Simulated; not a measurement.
# CSeS (built on the sites of a database entry of CSO): phonons and vibrational spectra

Aim: the vibrations of CSeS (built on the sites of a database entry of CSO), their spectra, and whether the structure is stable.

Method: DFT PBEsol, scalar-relativistic, plane waves, PAW.

The structure was built from a prototype and need not be the compound's stable phase.

## 1. Set-up

The structure is trigonal, space group R3m (No. 160). The conventional cell has a = 7.665 Å, b = 7.665 Å, c = 7.063 Å, α = 90.00°, β = 90.00°, γ = 120.00°. C has 1 Se at 1.37 Å and 1 S at 1.81 Å nearest. Nearest to S lie 1 C at 1.81 Å. Nearest to Se lie 1 C at 1.37 Å. Farther neighbours and most contacts between anions are not listed.

## 2. Rough relaxation

A rough relaxation comes first, because large forces or stress need no tight tolerances yet.

Input file input.yaml:

```yaml
crystal:
  lattice:
    - [3.83259, 2.21274, 2.35438]
    - [-3.83259, 2.21274, 2.35438]
    - [0.0, -4.42549, 2.35438]
  atoms:
    - { symbol: C, position: [0.797703, 0.797703, 0.797703] }
    - { symbol: S, position: [0.541004, 0.541004, 0.541004] }
    - { symbol: Se, position: [0.991493, 0.991493, 0.991493] }
kpoints:
  mp_grid: { grid: [6, 6, 6] }
hamiltonian:
  xc: pbesol
scf:
  occupations: { method: gaussian, width: 0.1 }
output:
  forces: true
  stress: true
  eigenvalues: true
relax:
  adjacent_minimum: "off"
  f_tol: 0.05
  max_steps: 80
  cell: { stress_tol: 0.5 }
```

The run is started by

```bash
> dft run input.yaml --threads 4 --pin off --max-ram 7168MiB --backend cpu --events-out ev --progress --plain --runs-dir out
```

Numbers of over 12 decimals in the logs are rounded to 6 here.

The program printed:

```text
The last accepted step is kept in <dir> (removed where the run ends without a failure and the disk answers)
Engine: dft, aarch64-unknown-linux-gnu
Pseudopotentials: kind: paw
Pseudopotential: C, paw, valence charge 4, recommended cutoff 420 eV (normal), C.paw
Pseudopotential: S, paw, valence charge 6, recommended cutoff 420 eV (normal), S.paw
[...]
F+E_penalty+E_count = -6553.97747105 eV   max|allowed force component| = 4.845e-2 eV/Å   (the final SCF, on the basis selected at the relaxed cell)
  cell:  # Å, volume = 92.9557 Å³
    - [3.388812, 1.956530, 2.336633]
    - [-3.388812, 1.956530, 2.336633]
    - [0, -3.913065, 2.336629]
  atoms:
    - { symbol: C, position: [0.769972, 0.769972, 0.769972] }
    - { symbol: S, position: [0.548287, 0.548287, 0.548287] }
    - { symbol: Se, position: [1.011942, 1.011942, 1.011942] }
[key lines of the parts left out:]
SCF converged after 5 iterations
Free energy (F): -6553.977471 eV
Fermi energy:    2.227055 eV
P = ⅓ Tr σ = -0.0124 GPa (-0.124 kbar)
```

It took 28 s on 4 threads of Arm Neoverse V1, shared host; peak memory 0.49 GiB; 1.8 min of CPU time.

Relaxation path:

| step | energy less that of the first step (eV) | largest force component (eV/Å) | pressure (GPa) | volume (Å³) |
| --- | --- | --- | --- | --- |
| 1 | 0.0000 | 34.3137 | 13.36 | 119.80 |
| 2 | -3.5501 | 12.4938 | 2.82 | 115.48 |
| 3 | -3.5673 | 12.3553 | 2.75 | 115.33 |
| 4 | -4.1535 | 6.0833 | 6.02 | 108.72 |
| 5 | -4.4494 | 0.7930 | -1.30 | 108.77 |
| 6 | -4.4630 | 0.1554 | -0.33 | 107.61 |
| 7 | -4.4654 | 0.0736 | -0.04 | 105.86 |
| 8 | -4.4691 | 0.1907 | 0.19 | 102.19 |
| 9 | -4.4700 | 0.1555 | 0.14 | 101.61 |
| 10 | -4.4785 | 0.2581 | 0.48 | 90.63 |
| 11 | -4.4786 | 0.0464 | 0.04 | 92.96 |
| 12* | -4.4753 | 0.0484 | -0.01 | 92.96 |

Relaxation steps marked * repeat the geometry before them on a plane-wave basis chosen anew for their cell, so energy and pressure can jump there.

The run keeps the 6 symmetry operations that it works with, so distortions that break them were not tested.

```csv
"conventional cell, symmetrised",before,after,change
a (Å),7.665,6.778,-11.6 %
b (Å),7.665,6.778,-11.6 %
c (Å),7.063,7.010,-0.8 %
volume (Å³/atom),39.93,30.99,-22.4 %
```

The atoms that moved most (Å, as changes of fractional coordinates times the final cell):

| atom | dx | dy | dz | length |
| --- | --- | --- | --- | --- |
| C1 | 0.000 | 0.000 | -0.194 | 0.194 |
| Se3 | 0.000 | 0.000 | 0.143 | 0.143 |
| S2 | 0.000 | 0.000 | 0.051 | 0.051 |

The relaxed structure:

```xyz
3
Lattice="3.3888 1.9565 2.3366 -3.3888 1.9565 2.3366 0.0000 -3.9131 2.3366" Properties=species:S:1:pos:R:3 pbc="T T T"
C     0.0000    0.0000    5.3974
S     0.0000    0.0000    3.8434
Se    0.0000    0.0000    7.0936
```

Numbers from this step:

| Item | Value |
| --- | --- |
| pressure | -0.01239 GPa |
| gap on the k-mesh | 2.653 eV |
| volume per atom | 30.99 Å³ |
| direct gap on mesh | 2.789 eV |

In this step the volume went from 39.93 to 30.99 Å³/atom.

## 3. Bringing the structure to rest

Harmonic phonons are second derivatives at a point where the forces vanish, and they are wanted at zero stress, so atoms and cell are relaxed first.

Input file input.yaml:

```yaml
crystal:
  lattice:
    - [3.3888119432, 1.9565298335, 2.3366333512]
    - [-3.3888119432, 1.9565298335, 2.3366333512]
    - [0.0, -3.9130646293, 2.3366291961]
  atoms:
    - { symbol: C, position: [0.7699716612, 0.7699716612, 0.7699716612] }
    - { symbol: S, position: [0.5482866162, 0.5482866162, 0.5482866162] }
    - { symbol: Se, position: [1.0119417226, 1.0119417226, 1.0119417226] }
kpoints:
  mp_grid: { grid: [6, 6, 6] }
hamiltonian:
  xc: pbesol
scf:
  occupations: { method: gaussian, width: 0.02 }
output:
  forces: true
  stress: true
  eigenvalues: true
relax:
  adjacent_minimum: "off"
  f_tol: 0.005
  max_steps: 80
  cell: { stress_tol: 0.05 }
```

The program printed:

```text
[...]
Crystal: 3 atoms, lattice volume = 92.956 Å³
Basis set: ecut = 420 eV, 1831 PW (Γ), exchange–correlation on 64×64×64 points (8 copies of the dense FFT grid, shifted against one another)
Bands: 17, of which v1, the nominal top of the filled ones, is band 13 counted from 1 (12 counted from 0)
Symmetry: 6 space group operations
[...]
k-points: 32 of 216 (time reversal used)
[...]
--- Relaxed structure (6 steps of the walk, 6 accepted, 1 SCFs on fresh bases) ---
[...]
cell:  # Å, volume = 89.0917 Å³
    - [3.339206, 1.927890, 2.306538]
    - [-3.339206, 1.927890, 2.306538]
    - [4.537380363046365e-18, -3.855784, 2.306533]
  atoms:
    - { symbol: C, position: [0.769861, 0.769861, 0.769861] }
    - { symbol: S, position: [0.545196, 0.545196, 0.545196] }
    - { symbol: Se, position: [1.015143, 1.015143, 1.015143] }
[key lines of the parts left out:]
SCF converged after 6 iterations
Free energy (F): -6553.979007 eV
Fermi energy:    2.529141 eV
P = ⅓ Tr σ = -0.0195 GPa (-0.195 kbar)
```

It took 11 s on 4 threads; peak memory 0.45 GiB.

The steps of the relaxation:

```csv
step,energy less that of the first step (eV),largest force component (eV/Å),pressure (GPa),volume (Å³)
1,0.0000,0.0486,-0.01,92.96
2,-0.0008,0.0177,-0.05,92.20
3,-0.0028,0.0264,-0.05,89.13
4,-0.0028,0.0109,-0.02,89.12
5,-0.0028,0.0144,0.00,89.10
6,-0.0028,0.0009,0.00,89.09
7*,-0.0015,0.0008,-0.02,89.09
```

Relaxation steps marked * repeat the geometry before them on a plane-wave basis chosen anew for their cell, so energy and pressure can jump there.

The run keeps the 6 symmetry operations that it works with, so distortions that break them were not tested.

```csv
"conventional cell, symmetrised",before,after,change
a (Å),6.778,6.678,-1.5 %
b (Å),6.778,6.678,-1.5 %
c (Å),7.010,6.920,-1.3 %
volume (Å³/atom),30.99,29.70,-4.2 %
```

The atoms that moved most (Å, as changes of fractional coordinates times the final cell):

```
atom     dx     dy      dz  length
 Se3  0.000  0.000   0.022   0.022
  S2  0.000  0.000  -0.021   0.021
```

Final coordinates:

```
C S Se
1.0
     3.33921    1.92789    2.30654
    -3.33921    1.92789    2.30654
     0.00000   -3.85578    2.30653
C S Se
1 1 1
Cartesian
  0.0000 0.0000 5.3271
  0.0000 0.0000 3.7725
  0.0000 0.0000 7.0244
```

Numbers from this step:

```
pressure           : -0.01946 GPa
gap on the k-mesh  : 2.558 eV
volume per atom    : 29.70 Å³
direct gap on mesh : 2.713 eV
```

In this step the volume went from 30.99 to 29.70 Å³/atom.

## 4. Tight relaxation

Phonons need a cell at rest on their own settings, so the relaxation is repeated with tight tolerances on forces and stress on the k mesh and occupations of the first response run.

Input file input.yaml:

```yaml
crystal:
  lattice:
    - [3.3392057373, 1.9278896985, 2.3065375689]
    - [-3.3392057373, 1.9278896985, 2.3065375689]
    - [0.0, -3.8557842954, 2.3065334747]
  atoms:
    - { symbol: C, position: [0.7698614579, 0.7698614579, 0.7698614579] }
    - { symbol: S, position: [0.545195999, 0.545195999, 0.545195999] }
    - { symbol: Se, position: [1.0151425431, 1.0151425431, 1.0151425431] }
kpoints:
  mp_grid: { grid: [6, 6, 6] }
hamiltonian:
  xc: pbesol
scf:
  occupations: { method: fixed }
output:
  forces: true
  stress: true
  eigenvalues: true
relax:
  adjacent_minimum: "off"
  f_tol: 0.001
  max_steps: 60
  cell: { stress_tol: 0.01 }
```

The program printed:

```text
[...]
Crystal: 3 atoms, lattice volume = 89.092 Å³
Basis set: ecut = 420 eV, 1735 PW (Γ), exchange–correlation on 64×64×64 points (8 copies of the dense FFT grid, shifted against one another)
Bands: 17, of which v1, the nominal top of the filled ones, is band 13 counted from 1 (12 counted from 0)
Symmetry: 6 space group operations
[...]
k-points: 32 of 216 (time reversal used)
[...]
--- Relaxed structure (4 steps of the walk, 4 accepted, 2 SCFs on fresh bases) ---
[...]
cell:  # Å, volume = 88.3453 Å³
    - [3.329658, 1.922377, 2.300350]
    - [-3.329658, 1.922377, 2.300350]
    - [4.730589758100343e-19, -3.844759, 2.300346]
  atoms:
    - { symbol: C, position: [0.769844, 0.769844, 0.769844] }
    - { symbol: S, position: [0.544576, 0.544576, 0.544576] }
    - { symbol: Se, position: [1.015781, 1.015781, 1.015781] }
[key lines of the parts left out:]
SCF converged after 7 iterations
Free energy (F): -6553.979057 eV
Fermi energy:    1.321326 eV
P = ⅓ Tr σ = -0.0012 GPa (-0.012 kbar)
```

Wall time 9.8 s (4 threads); peak memory 0.44 GiB; 35 s of CPU time.

Relaxation path:

```
step  energy less that of the first step (eV)  largest force component (eV/Å)  pressure (GPa)  volume (Å³)
   1                                   0.0000                          0.0011           -0.02        89.09
   2                                  -0.0001                          0.0002           -0.02        88.94
   3                                  -0.0003                          0.0006            0.00        88.46
  4*                                   0.0000                          0.0006            0.00        88.46
   5                                  -0.0001                          0.0004            0.00        88.35
  6*                                   0.0000                          0.0004            0.00        88.35
```

Relaxation steps marked * repeat the geometry before them on a plane-wave basis chosen anew for their cell, so energy and pressure can jump there.

Forces are held to the 6 operations that the run works with; a distortion that breaks them can't arise in this run.

```csv
"conventional cell, symmetrised",before,after,change
a (Å),6.678,6.659,-0.3 %
b (Å),6.678,6.659,-0.3 %
c (Å),6.920,6.901,-0.3 %
volume (Å³/atom),29.70,29.45,-0.8 %
```

Final coordinates:

```xyz
3
Lattice="3.3297 1.9224 2.3004 -3.3297 1.9224 2.3004 0.0000 -3.8448 2.3003" Properties=species:S:1:pos:R:3 pbc="T T T"
C     0.0000    0.0000    5.3127
S     0.0000    0.0000    3.7581
Se    0.0000    0.0000    7.0099
```

Numbers from this step:

* pressure: -0.001198 GPa
* gap on the k-mesh: 2.540 eV
* volume per atom: 29.45 Å³
* direct gap on mesh: 2.696 eV

The largest force component left is 0.36 meV/Å and the pressure is -0.001 GPa, within the tolerances set. The cell now holds 29.45 Å³/atom.

[end of part 1 of 3]

[Logs are printed without paths, hosts, clocks, repeated set-up lines and the standing remarks that a program may print on its own settings, such as how far it seeks lower states.]

[Hosts, paths, dates, database ids (printed as entryN), source tags and the programs' standing remarks are cut or masked in the printed files.]
